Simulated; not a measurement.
# What MgI2 (model cell, started as fluorite) distorts into

Wanted: the energy along a soft mode of MgI2 (model cell, started as fluorite) and the structure at the end.

Calculated with an electronic-structure code; DFT PBEsol, scalar-relativistic, plane waves, PAW.

The structure was built from a prototype and need not be the compound's stable phase.

**1. The structure**

It takes space group Fm-3m (No. 225, cubic). The conventional cell has a = 7.415 Å, b = 7.415 Å, c = 7.415 Å, α = 90.00°, β = 90.00°, γ = 90.00°. Mg has 8 I at 3.21 Å nearest. I has 4 Mg at 3.21 Å nearest. Farther neighbours and most contacts between anions are not listed.

Coordinates:

```cif
data_structure
_symmetry_space_group_name_H-M 'Fm-3m'
_symmetry_Int_Tables_number 225
_cell_length_a 7.4149
_cell_length_b 7.4149
_cell_length_c 7.4149
_cell_angle_alpha 90.000
_cell_angle_beta 90.000
_cell_angle_gamma 90.000
_cell_volume 407.68
loop_
_atom_site_label
_atom_site_type_symbol
_atom_site_symmetry_multiplicity
_atom_site_Wyckoff_symbol
_atom_site_fract_x
_atom_site_fract_y
_atom_site_fract_z
_atom_site_occupancy
Mg1 Mg 4 a 0.00000 0.00000 0.00000 1
I1 I 8 c 0.25000 0.75000 0.75000 1
```

**2. Response at finite wavevector**

The cell comes from relaxations at this level that are not shown. Stability and thermal properties need the whole zone. Linear response on a 2×2×2 q mesh gives force constants as far as a supercell of that size would, and the tensors from the zone-centre run are typed in so that the long-range dipole term is interpolated apart.

The input, input.yaml:

```yaml
crystal:
  lattice:
    - [0.0, 3.7074529804, 3.7074529804]
    - [3.7074529804, 0.0, 3.7074529804]
    - [3.7074529804, 3.7074529804, 0.0]
  atoms:
    - { symbol: Mg, position: [0.0, 0.0, 0.0] }
    - { symbol: I, position: [0.25, 0.25, 0.25] }
    - { symbol: I, position: [0.75, 0.75, 0.75] }
kpoints:
  mp_grid: { grid: [12, 12, 12] }
hamiltonian:
  xc: pbesol
scf:
  occupations: { method: fixed }
output:
  eigenvalues: true
phonons:
  method: dfpt
  qmesh: [2, 2, 2]
  temperatures: { t_max: 1000, t_step: 50 }
  qpath:
    path:
      - [[0.0, 0.0, 0.0], [0.5, 0.0, 0.5], [0.625, 0.25, 0.625]]
      - [[0.375, 0.375, 0.75], [0.0, 0.0, 0.0], [0.5, 0.5, 0.5], [0.5, 0.25, 0.75], [0.5, 0.0, 0.5]]
    npoints: 10
  non_analytic_term:
    high_frequency_dielectric_tensor: [[5.4922, 0.0, 0.0], [0.0, 5.4922, 0.0], [0.0, 0.0, 5.4922]]
    born_effective_charges:
      - { species: Mg, tensor: [[2.9083, 0.0, 0.0], [0.0, 2.9083, 0.0], [0.0, 0.0, 2.9083]] }
      - { species: I, tensor: [[-1.4541, 0.0, 0.0], [0.0, -1.4541, 0.0], [0.0, 0.0, -1.4541]] }
      - { species: I, tensor: [[-1.4541, 0.0, 0.0], [0.0, -1.4541, 0.0], [0.0, 0.0, -1.4541]] }
    source: "zone-centre run at this cell"
```

Command:

```console
dft run input.yaml --threads 4 --pin off --max-ram 7168MiB --backend cpu --events-out ev --progress --plain --runs-dir out
```

Numbers of over 12 decimals in the logs are rounded to 6 here.

Log:

```text
Warning: phonons: the dynamical matrix that this run interpolates holds no multipole term above the dipole-dipole one, and a site of this crystal is no centre of inversion, so its interpolated transverse optical and acoustic branches and sound speeds can stay off near Gamma, and the density of states and the thermodynamics with them. What a run solves at a wave vector of phonons.qpoints, Gamma apart, where the deck admits one, is free of this, and under fd what a larger phonons.supercell samples
Engine: dft, x86_64-unknown-linux-gnu
Pseudopotentials: kind: paw
Pseudopotential: Mg, paw, valence charge 10, recommended cutoff 420 eV (normal), Mg.paw
Pseudopotential: I, paw, valence charge 17, recommended cutoff 420 eV (normal), I.paw
Functional definition: PBEsol
  exchange = pbesol_x
  correlation = pbesol_c
Crystal: 3 atoms, lattice volume = 101.919 Å³
Basis set: ecut = 420 eV, 1989 PW (Γ), exchange–correlation on 72×72×72 points (8 copies of the dense FFT grid, shifted against one another)
Bands: 27, of which v1, the nominal top of the filled ones, is band 22 counted from 1 (21 counted from 0)
Symmetry: 48 space group operations
k-points: 72 of 1728
Non-local potential: Mg, projectors of the file, l = 0: 3, l = 1: 2, l = 2: 1
Non-local potential: I, projectors of the file, l = 0: 2, l = 1: 2, l = 2: 2, l = 3: 2
PAW form: soft (Blöchl's): semilocal exchange-correlation on the pseudo side does not see the compensation charge
PAW frozen core: Mg, regenerated for the run's functional, and the local potential with it (the file was generated under x = pbe(κ = 0.804, μ = 0.219515), c = pbe(β = 0.066725))
PAW frozen core: I, regenerated for the run's functional, and the local potential with it (the file was generated under x = pbe(κ = 0.804, μ = 0.219515), c = pbe(β = 0.066725))
PAW one-centre angular grid: Mg, 110 points (default); XC on 64 Gauss nodes
PAW one-centre angular grid: I, 590 points (default); XC on 64 Gauss nodes
Initial density: superposition of atomic densities (neutral atoms: chi_scale 0, normalization atom), corrected by the library's trained network
Initial wavefunctions: pseudopotential atomic-orbital guess
Functional: x = pbesol(κ = 0.804, μ = 0.123457), c = pbesol(β = 0.046)
SCF iter   1: F=—  HF=-16778.578345 eV  |F-HF|=—  |Δ(HF+E_count)|=         —  Δρ=2.15e-3  dr2=2.94e-3  ethr=1.77e-3  ⟨swp⟩=5.2  Hψ=7415  notcnv=0  defer=193
preconditioner: auto → none  [insulator: Δε(μ)=0.654 eV  Ē_g=9.459 eV  n_scr=14 (ndim 8)  ℏωp=14.7 eV  f_vac=0.099  ε∞_Penn≈3.4]
SCF iter   2: F=—  HF=-16778.576796 eV  |F-HF|=—  |Δ(HF+E_count)|=   1.55e-3  Δρ=9.27e-4  dr2=5.58e-4  ethr=6.68e-6  ⟨swp⟩=2.8  Hψ=3397  notcnv=0  defer=211
SCF iter   3: F=—  HF=-16778.577032 eV  |F-HF|=—  |Δ(HF+E_count)|=   2.36e-4  Δρ=3.08e-4  dr2=1.39e-4  ethr=1.27e-6  ⟨swp⟩=2.0  Hψ=3535  notcnv=0  defer=210
SCF iter   4: F=—  HF=-16778.576995 eV  |F-HF|=—  |Δ(HF+E_count)|=   3.68e-5  Δρ=1.14e-4  dr2=7.80e-6  ethr=3.17e-7  ⟨swp⟩=2.8  Hψ=3122  notcnv=0  defer=210
SCF iter   5: F=—  HF=-16778.577004 eV  |F-HF|=—  |Δ(HF+E_count)|=   8.65e-6  Δρ=2.40e-5  dr2=1.14e-6  ethr=1.77e-8  ⟨swp⟩=2.0  Hψ=3404  notcnv=0  defer=203
SCF iter   6: F=—  HF=-16778.577005 eV  |F-HF|=—  |Δ(HF+E_count)|=   9.06e-7  Δρ=5.57e-6  dr2=6.79e-8  ethr=2.59e-9  ⟨swp⟩=3.0  Hψ=3171  notcnv=0  defer=195
SCF iter   7: F=—  HF=-16778.577005 eV  |F-HF|=—  |Δ(HF+E_count)|=   1.21e-8  Δρ=4.94e-7  dr2=3.67e-10  ethr=1.54e-10  ⟨swp⟩=2.0  Hψ=3384  notcnv=0  defer=195
SCF iter   8: F=—  HF=-16778.577005 eV  |F-HF|=—  |Δ(HF+E_count)|=  3.86e-10  Δρ=6.69e-8  dr2=1.05e-11  ethr=1.00e-12  ⟨swp⟩=2.8  Hψ=3461  notcnv=0  defer=195
SCF iter   9: F=-16778.577005 eV  HF=-16778.577005 eV  |F-HF|=7.28e-12  |Δ(HF+E_count)|=  7.28e-12  Δρ=7.45e-9  dr2=8.94e-14  ethr=1.00e-12  ⟨swp⟩=13.4  Hψ=11837  notcnv=0
SCF 1 converged in 9 iterations: F = -16778.577005 eV  dr2 = 8.94e-14
  greatest PAW one-centre occupation: 1.000 electrons in one spin orbital (limit 2), on the Mg atom at site 0 (counted from 0), in its partial waves of l = 0
NSCF: frozen V_eff on 72 k-points
NSCF: frozen V_eff on 163 k-points
DFPT response loops at q = (0, 0, 0) (fractional): preconditioner auto → Resta (q_TF=auto, 2.372 Å⁻¹)  ε∞=9.7 (no band partly filled); β = 1.00, the filter's whole step (`scf.mixing.beta` (0.50) is not read by the response loops at its default; to damp them type it under 1.00, their step now; it binds the ground state too); Broyden in place of MSR1
NSCF: frozen V_eff on 952 k-points
DFPT response loops at q = (0, 0, -0.5) (fractional): mixed as the last ones told, above
NSCF: frozen V_eff on 560 k-points
DFPT response loops at q = (0, -0.5, -0.5) (fractional): mixed as the last ones told, above
SCF converged after 9 iterations
Free energy (F): -16778.577005 eV
Harris-Foulkes:  -16778.577005 eV  (|F-HF|=7.28e-12)
Internal energy: -16778.577005 eV  (E = F + TS)
E sigma→0 (E₀):  -16778.577005 eV
Fermi energy:    6.206897 eV
--- Per-component energies (eV) ---
  E_band       = -1114.146121
  E_kinetic    = 454.909389
  E_local      = -5579.373993  (includes V_loc(G=0)·N_el)
  E_nonlocal   = -81.793054
  E_hartree    = 2624.444790
  E_xc         = -282.851443
  E_vxc        = -293.828846  (∫ρ·V_xc dr)
  E_paw        = -9755.334576  (= ΣΔE_a)
  E_vpaw       = -862.949196  (= ΣTr[D̂ρ^β])
  E_aug_tail   = 0.000018  (compensation charges beyond the density's cutoff)
  E_ewald      = -4159.461281
  E_core_change = 0.883146  (= ΣΔE_core)
  E_smearing   = -0.000000  (= −TS)
  E_closure    = -0.000000  (closes the sum)
  Σ components = -16778.577005   (vs F -16778.577005, Δ=0.00e0)
--- Band table (eV; the first three rows and the last of 72) ---
  k-point 0: bands = [... 18 lower, 3.0326, 5.0087, 5.0087, 5.0087, 6.8471, 9.1345, 9.1345, 9.1345, ... 1 higher]
  k-point 1: bands = [... 18 lower, 3.0446, 4.7664, 4.9359, 4.9359, 7.1526, 9.1827, 9.2123, 9.2123, ... 1 higher]
  k-point 2: bands = [... 18 lower, 3.0828, 4.3219, 4.7402, 4.7402, 7.7342, 9.4201, 9.4463, 9.4463, ... 1 higher]
  k-point 71: bands = [... 18 lower, 3.5908, 3.5908, 5.8471, 5.9929, 8.1056, 10.1377, 11.6131, 11.6131, ... 1 higher]
--- Phonons (Γ-DFPT): 2 representative perturbations + reference (Σ response iterations 6) ---
  ASR residual: 2.114e-5 → 0.000e0 eV/Å²; symmetrization residual: 1.336e-6 eV/Å²
  ASR residual per site (eV/Å²): 2.11e-5 2.07e-5 2.07e-5
  Γ frequencies (cm⁻¹): 0.00 0.00 0.00 41.90 41.90 41.90 84.32 84.32 84.32
--- Phonons (arbitrary-q DFPT): 3 irreducible q on the 2×2×2 mesh ---
  q = [0.0000, 0.0000, 0.0000] (star 1, of the zone-centre solve; hermiticity 1.58e-6, symmetrization 1.71e-11): -0.00 0.00 0.00 41.90 41.90 41.90 84.32 84.32 84.32
  q = [0.0000, 0.0000, -0.5000] (star 4, 2 solved perturbations on 476 of 1728 k-point pairs; hermiticity 2.45e-5, symmetrization 4.82e-6): -45.90 -45.90 43.91 70.85 70.85 72.06 72.06 75.88 129.93
  q = [0.0000, -0.5000, -0.5000] (star 3, 4 solved perturbations in 886 linear systems a pass and spin channel, the states on 280 of 1728 k-point pairs; hermiticity 1.13e-6, symmetrization 1.02e-8): -96.03 -61.89 -61.89 -57.47 -57.47 103.81 103.81 116.40 199.94
  sum rule: each row above includes the acoustic sum rule's correction from the zone centre's row sums; it moved no ω² by more than (0.49 cm⁻¹)²
  mesh force constants: q→R imaginary residual 1.36e-16; ASR residual 2.114e-5 → 0.000e0 eV/Å²; symmetrization residual 2.665e-15 eV/Å²
  interpolated dispersion: 63 rows × 9 modes
  density of states and harmonic sums: on the 16×16×16 q-mesh, interpolated from the force constants of a 2×2×2 supercell (with the dipole–dipole term of supplied tensors)
  largest difference from the sums on the solved wave vectors: F 7.43e-2 eV, S 8.93e-5 and C_V 1.50e-5 eV/K
  zero-point energy: 0.032211 eV/cell   skipped modes (ω ≤ 0): 439, of them read as no rigid motion or as one in doubt: 436 (3.075e0 modes/cell left out, lowest -96.03 cm⁻¹)   left out of the sums: 3.42e-1 of the cell's modes: C_V's classical limit lies that fraction below 3 k_B per atom; for a crystal, a wire or a layer, F and S can be off by more, and a phonons.interpolated_qmesh denser along its periods is the remedy for the sampling
```

Wall time 99 s (4 threads of Intel Xeon Platinum 8488C (Sapphire Rapids), shared host); peak memory 2.9 GiB; 6.3 min of CPU time.

This step gave:

| Property | Result |
| --- | --- |
| gap on the k-mesh | 0.6402 eV |
| volume per atom | 33.97 Å³ |
| sum-rule residual before enforcement | 2.11e-5 eV/Å² |
| lowest frequency on the path | -96.03 cm⁻¹ |
| point group | m-3m |
| highest frequency on the path or at a solved wavevector | 199.9 cm⁻¹ |
| highest optical mode at the zone centre (no LO-TO term) | 84.32 cm⁻¹ |
| lowest optical zone-centre mode | 41.9 cm⁻¹ |
| lowest mode on the q mesh (acoustic modes at Γ apart) | -96.03 cm⁻¹ |

Frequencies (cm⁻¹) solved at each irreducible wavevector; negative means imaginary. Frequencies by wavevector, by row:

```
q in reciprocal lattice units  star  mode 1  mode 2  mode 3  mode 4  mode 5  mode 6  mode 7  mode 8  mode 9
                        0 0 0     1       0       0       0    41.9    41.9    41.9    84.3    84.3    84.3
                     0 0 -0.5     4   -45.9   -45.9    43.9    70.8    70.8    72.1    72.1    75.9   129.9
                  0 -0.5 -0.5     3     -96   -61.9   -61.9   -57.5   -57.5   103.8   103.8   116.4   199.9
```

Interpolated from a 2×2×2 q mesh, with the LO-TO term (at Γ the limit along the path; where Γ stands inside the path, tables give the limit on arrival). The phonon branches at the labelled points (cm⁻¹):

```
    point  branch 1  branch 2  branch 3  branch 4  branch 5  branch 6  branch 7  branch 8  branch 9
        Γ         0         0         0        42        42        84        84        84       188
  halfway       -61       -61       -34       -34       -20        85        98        98       188
        X       -96       -62       -62       -58       -58       104       104       116       200
  halfway       -93       -58       -57       -54       -44       102       103       116       189
        U       -84       -43       -42       -42        37        98       101       116       158
jump to K       -84       -43       -42       -42        37        98       101       116       158
  halfway       -46       -36        38        54        64        67        68       101       154
        Γ         0         0         0        42        42        84        84        84       188
  halfway       -14       -14        28        43        43        82        83        83       161
        L       -46       -46        44        71        71        72        72        76       130
  halfway       -55       -49       -44        62        65        86        96       105       126
        W       -77       -76       -69        63        63       113       114       123       123
  halfway       -90       -66       -64       -37        36        95       107       116       179
        X       -96       -62       -62       -58       -58       104       104       116       200
```

The phonon branches as a text plot (rows in cm⁻¹):

```
    194 |**    *********              **                       **
    181 |  ****         *           **  ***                   *
    169 |                *       ***       *                 *
    157 |                 *     *           **              *
    144 |                      *              *
    132 |                  * **                *******     *
    120 |           *********                         ***********
    107 |        ****************                     ***********
     95 |   *****       ****     ***               *****    ***
     83 |***   *            ***   **************  *** *
     70 |  ****             ******              *********  **
     58 |   *              *   ***            **  ********** *
     46 |*   **              **  ********   ** ******
     33 | **              * ***** ****   ******    *
     21 | **             *  ***     *    ***                *
      9 |                            *  **          *
     -4 |**                          ***
    -16 |  **  *            *  *  ***       *       *        **
    -28 |    **         *  *     *           *     * *
    -41 |   *  **      * **     * **          ******* *
    -53 |    ** **********   *** *                   ***      ***
    -65 |      ********     *                          **********
    -78 |        *         *                             ***
    -90 |         *********                                 *****
         Γ           X  U|K            Γ         L        W     X
```

Symmetry leaves 3 wavevectors to solve. The lowest mode among them, the acoustic zeros apart, lies at q = (0, -0.5, -0.5) and is imaginary, 96.0i cm⁻¹, so the energy falls along it.

**3. The mode frozen in, largest atomic shift 0 Å**

The mode followed lies at q = (0, -0.5, -0.5) with frequency 61.9i cm⁻¹ and is 2-fold degenerate, one of the unstable modes though not the softest. At small amplitude the distorted cell has space group no. 14 by a symmetry search on the positions. The undistorted cell that holds it gives the zero of energy on the same k mesh.

System of this step: MgI2 (model cell, started as fluorite). Symmetry: Fm-3m, No. 225, cubic system. The conventional cell has a = 7.415 Å, b = 7.415 Å, c = 7.415 Å, α = 90.00°, β = 90.00°, γ = 90.00°. Nearest to Mg lie 8 I at 3.21 Å. Nearest to I lie 4 Mg at 3.21 Å. Farther neighbours and most contacts between anions are not listed.

The input, input.yaml:

```yaml
crystal:
  lattice:
    - [0.0, -3.7074529804, -3.7074529804]
    - [0.0, 3.7074529804, -3.7074529804]
    - [7.4149059608, 0.0, 0.0]
  atoms:
    - { symbol: Mg, position: [0.5, 0.5, 0.5] }
    - { symbol: Mg, position: [0.0, 0.0, 0.0] }
    - { symbol: I, position: [0.0, 0.5, 0.75] }
    - { symbol: I, position: [0.5, 0.0, 0.25] }
    - { symbol: I, position: [0.0, 0.5, 0.25] }
    - { symbol: I, position: [0.5, 0.0, 0.75] }
kpoints:
  mp_grid: { grid: [6, 6, 4] }
hamiltonian:
  xc: pbesol
scf:
  occupations: { method: gaussian, width: 0.02 }
output:
  forces: true
  stress: true
  eigenvalues: true
```

Log:

```text
[...]
Crystal: 6 atoms, lattice volume = 203.839 Å³
Basis set: ecut = 420 eV, 4001 PW (Γ), exchange–correlation on 72×72×100 points (8 copies of the dense FFT grid, shifted against one another)
Bands: 53, of which v1, the nominal top of the filled ones, is band 44 counted from 1 (43 counted from 0)
Symmetry: 32 space group operations
[...]
k-points: 30 of 144
[...]
k-point 0: bands = [... 40 lower, 5.0093, 5.6652, 5.6652, 6.2076, 6.8469, 7.1392, 9.1345, 9.1346, ... 4 higher]
  k-point 1: bands = [... 40 lower, 5.1039, 5.5625, 5.5625, 5.5667, 7.2491, 7.3927, 8.9778, 9.5585, ... 4 higher]
  k-point 2: bands = [... 40 lower, 5.3284, 5.3284, 5.3284, 5.3284, 7.4949, 7.4949, 9.2274, 9.2274, ... 4 higher]
  k-point 29: bands = [... 40 lower, 5.8477, 5.8477, 5.9935, 5.9935, 8.1056, 8.1056, 10.1379, 10.1379, ... 4 higher]
[key lines of the parts left out:]
SCF converged after 6 iterations
Free energy (F): -33557.151964 eV
Fermi energy:    6.527580 eV
P = ⅓ Tr σ = 0.0052 GPa (0.052 kbar)
```

Elapsed: 2.9 s, on 4 threads; peak memory 0.71 GiB.

Numbers from this step:

| Property | Result |
| --- | --- |
| pressure | 0.005239 GPa |
| gap on the k-mesh | 0.6393 eV |
| energy from the undistorted cell | 0 meV/atom |

At this level the gap is 0.64 eV on the k-mesh of the self-consistent run, which can miss the band edges.

**4. The mode frozen in, largest atomic shift 0.6 Å**

The atoms are moved along the unstable eigenvector, the largest shift by 0.6 Å, with the cell fixed.

input.yaml, the sections that differ from step 3:

```yaml
crystal:
  lattice:
    - [0.0, -3.7074529804, -3.7074529804]
    - [0.0, 3.7074529804, -3.7074529804]
    - [7.4149059608, 0.0, 0.0]
  atoms:
    - { symbol: Mg, position: [0.5, 0.5, 0.5] }
    - { symbol: Mg, position: [0.0, 0.0, 0.0] }
    - { symbol: I, position: [0.0059476214, 0.6142807909, 0.75] }
    - { symbol: I, position: [0.4940523786, -0.1142807909, 0.25] }
    - { symbol: I, position: [-0.0059476214, 0.3857192091, 0.25] }
    - { symbol: I, position: [0.5059476214, 0.1142807909, 0.75] }
# kpoints, hamiltonian, scf, output: as in step 3
```

Log:

```text
[...]
Crystal: 6 atoms, lattice volume = 203.839 Å³
Basis set: ecut = 420 eV, 4001 PW (Γ), exchange–correlation on 72×72×100 points (8 copies of the dense FFT grid, shifted against one another)
Bands: 53, of which v1, the nominal top of the filled ones, is band 44 counted from 1 (43 counted from 0)
Symmetry: 4 space group operations
[...]
k-points: 60 of 144
[...]
k-point 0: bands = [... 40 lower, 5.1570, 5.2302, 5.3704, 5.5155, 7.1622, 7.8147, 8.6328, 8.8788, ... 4 higher]
  k-point 1: bands = [... 40 lower, 5.1923, 5.2589, 5.3557, 5.4605, 7.7345, 7.9136, 8.6690, 9.2638, ... 4 higher]
  k-point 2: bands = [... 40 lower, 5.3110, 5.3110, 5.3150, 5.3150, 7.9472, 7.9472, 9.2156, 9.2156, ... 4 higher]
  k-point 59: bands = [... 40 lower, 5.8131, 5.8131, 5.8330, 5.8330, 7.8614, 7.8614, 9.8077, 9.8077, ... 4 higher]
[key lines of the parts left out:]
SCF converged after 7 iterations
Free energy (F): -33557.620766 eV
Fermi energy:    6.501761 eV
P = ⅓ Tr σ = 0.9949 GPa (9.949 kbar)
```

It took 5.5 s on 4 threads; peak memory 0.86 GiB.

This step gave:

```yaml
pressure: 0.9949 GPa
gap_on_the_k_mesh: 1.321 eV
energy_from_the_undistorted_cell: -78.13 meV/atom
```

The energy, extrapolated to zero smearing, is -78.13 meV/atom against the undistorted cell.

The run ends at a pressure of 0.99 GPa, with forces up to 0.35 eV/Å.

**5. Energy along the mode, all amplitudes (two of the runs are shown above)**

An imaginary frequency means negative curvature, so the energy should fall and then rise again as anharmonic terms take over.

Numbers from this step:

| Property | Result |
| --- | --- |
| depth at the lowest point sampled | 78.13 meV/atom |
| largest atomic shift at that point | 0.6 Å |

Table of energy from the parent by largest atomic shift:

```
largest atomic shift (Å)  energy from the parent (meV/atom)
                   0.000                                  0
                   0.040                             -0.962
                   0.080                              -3.78
                   0.140                              -11.1
                   0.220                              -24.9
                   0.320                              -45.1
                   0.450                              -67.9
                   0.600                              -78.1
```

Displacement at unit largest shift by atom:

```
atom  x (Å)   y (Å)   z (Å)   size
 Mg1  0.000   0.000   0.000  0.000
 Mg2  0.000   0.000   0.000  0.000
  I3  0.000   0.669  -0.743  1.000
  I4  0.000  -0.669   0.743  1.000
  I5  0.000  -0.669   0.743  1.000
  I6  0.000   0.669  -0.743  1.000
```

The lowest of the steps tried is the last one, at 0.6 Å, 78.1 meV/atom below the parent; the bottom of the well need not coincide with a step.

(Continued in part 2 of 2.)

[Logs are printed without paths, hosts, clocks, repeated set-up lines and the standing remarks that a program may print on its own settings, such as how far it seeks lower states.]

[Hosts, paths, dates, database ids (printed as entryN), source tags and the programs' standing remarks are cut or masked in the printed files.]
